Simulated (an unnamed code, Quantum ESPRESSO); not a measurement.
**ZrO2 (fluorite): bulk modulus from a few volumes**

How stiff is fluorite ZrO2 under hydrostatic load? Each row scales the relaxed cell evenly and relaxes the atoms. The symmetry of the cell is held, so distortions that would lower it, which this phase may prefer, aren't tested. The phase is followed to these pressures whether or not it stays the stable one.

Calculated with the unnamed code, r2SCAN, PAW files of the set soft_1, cutoff 600 eV, Fermi–Dirac smearing 0.02 eV, k-mesh 9×9×9, no spin polarisation, no spin-orbit coupling.

Reference cell, relaxed at zero pressure with r2SCAN (Fm-3m): a = 3.5983 Å, b = 3.5983 Å, c = 3.5983 Å, α = 60.00°, β = 60.00°, γ = 60.00°.

```csv
atom,x,y,z
Zr,0.0000,0.0000,0.0000
O,0.2500,0.2500,0.2500
O,0.7500,0.7500,0.7500
```

| V (Å³/atom) | V/V0 | P (GPa) | E − E0 (meV/atom) |
| --- | --- | --- | --- |
| 10.3223 | 0.9400 | 18.086 | 35.3 |
| 10.5419 | 0.9600 | 11.422 | 15.1 |
| 10.7615 | 0.9800 | 5.415 | 3.7 |
| 11.2008 | 1.0200 | −4.887 | 3.4 |
| 11.6400 | 1.0600 | −13.265 | 28.7 |

V0 = 10.9812 Å³ an atom, where the residual pressure P0 is −0.002 GPa. **Question.** Fit the Birch–Murnaghan law and give the pressure and the energy at V = 11.4204 Å³ an atom, a row left out above.

With the Eulerian strain f = ½[(V0/V)^(2/3) − 1] and F = (P − P0)/[3f(1 + 2f)^(5/2)], the third-order law is the line F = B0 + (3/2) B0 (B′ − 4) f.

| f | F (GPa) |
| --- | --- |
| 0.02106 | 258.27 |
| 0.01380 | 257.87 |
| 0.00678 | 257.42 |
| −0.00656 | 256.68 |
| −0.01905 | 255.76 |

A straight line through the 5 rows: the means are 0.003206 for f and 257.2 for F, Σ(Δx)² = 0.001034 and ΣΔxΔy = 0.06411, so the slope is 0.06411/0.001034 = 61.978 and the intercept 257.2 − (61.978)(0.003206) = 257.

Hence B0 = 257.0 GPa and B′ = 4 + (62.0)/(1.5 × 257.0) = 4.16. For the withheld volume f = −0.01290, F = 256.20 GPa and P = −9.29 GPa. The run itself gives −9.29 GPa, so the estimate misses by 0.00 GPa, a rounding's worth.

Integrating the same law gives E − E0 = (9/2) B0 V0 f²[1 + (B′ − 4) f] + P0(V0 − V), with 1 GPa Å³ = 6.2415 meV: 13.2 meV an atom. The run itself gives 13.2 meV, so the estimate misses by 0.0 meV, a rounding's worth.

The same fit over all rows at other levels or in other programs gives B0 = 255 GPa with PBEsol (Quantum ESPRESSO, PseudoDojo), 255 GPa with PBEsol (Quantum ESPRESSO, GBRV) and 271 GPa with LDA (Quantum ESPRESSO, GBRV).

Wall times in the study that this comes from, which may hold more runs than are used here (ZrO2, 3 atoms), on shared hosts:

| program | run | level | k-mesh | cutoff | hardware | runs | wall time |
| --- | --- | --- | --- | --- | --- | --- | --- |
| unnamed code | cell relaxation | r2SCAN | 9×9×9 | 600 eV | 4 threads of Arm Neoverse V1 | 1 | 4.5 s |
| unnamed code | relaxation of atoms and bands | r2SCAN | 9×9×9 | 600 eV | 4 threads of Arm Neoverse V1 | 7 | 3.5 to 4.3 s each |

[Logs are printed without paths, hosts, clocks, repeated set-up lines and the standing remarks that a program may print on its own settings, such as how far it seeks lower states.]

[This study's Quantum ESPRESSO runs used version 7.5.]
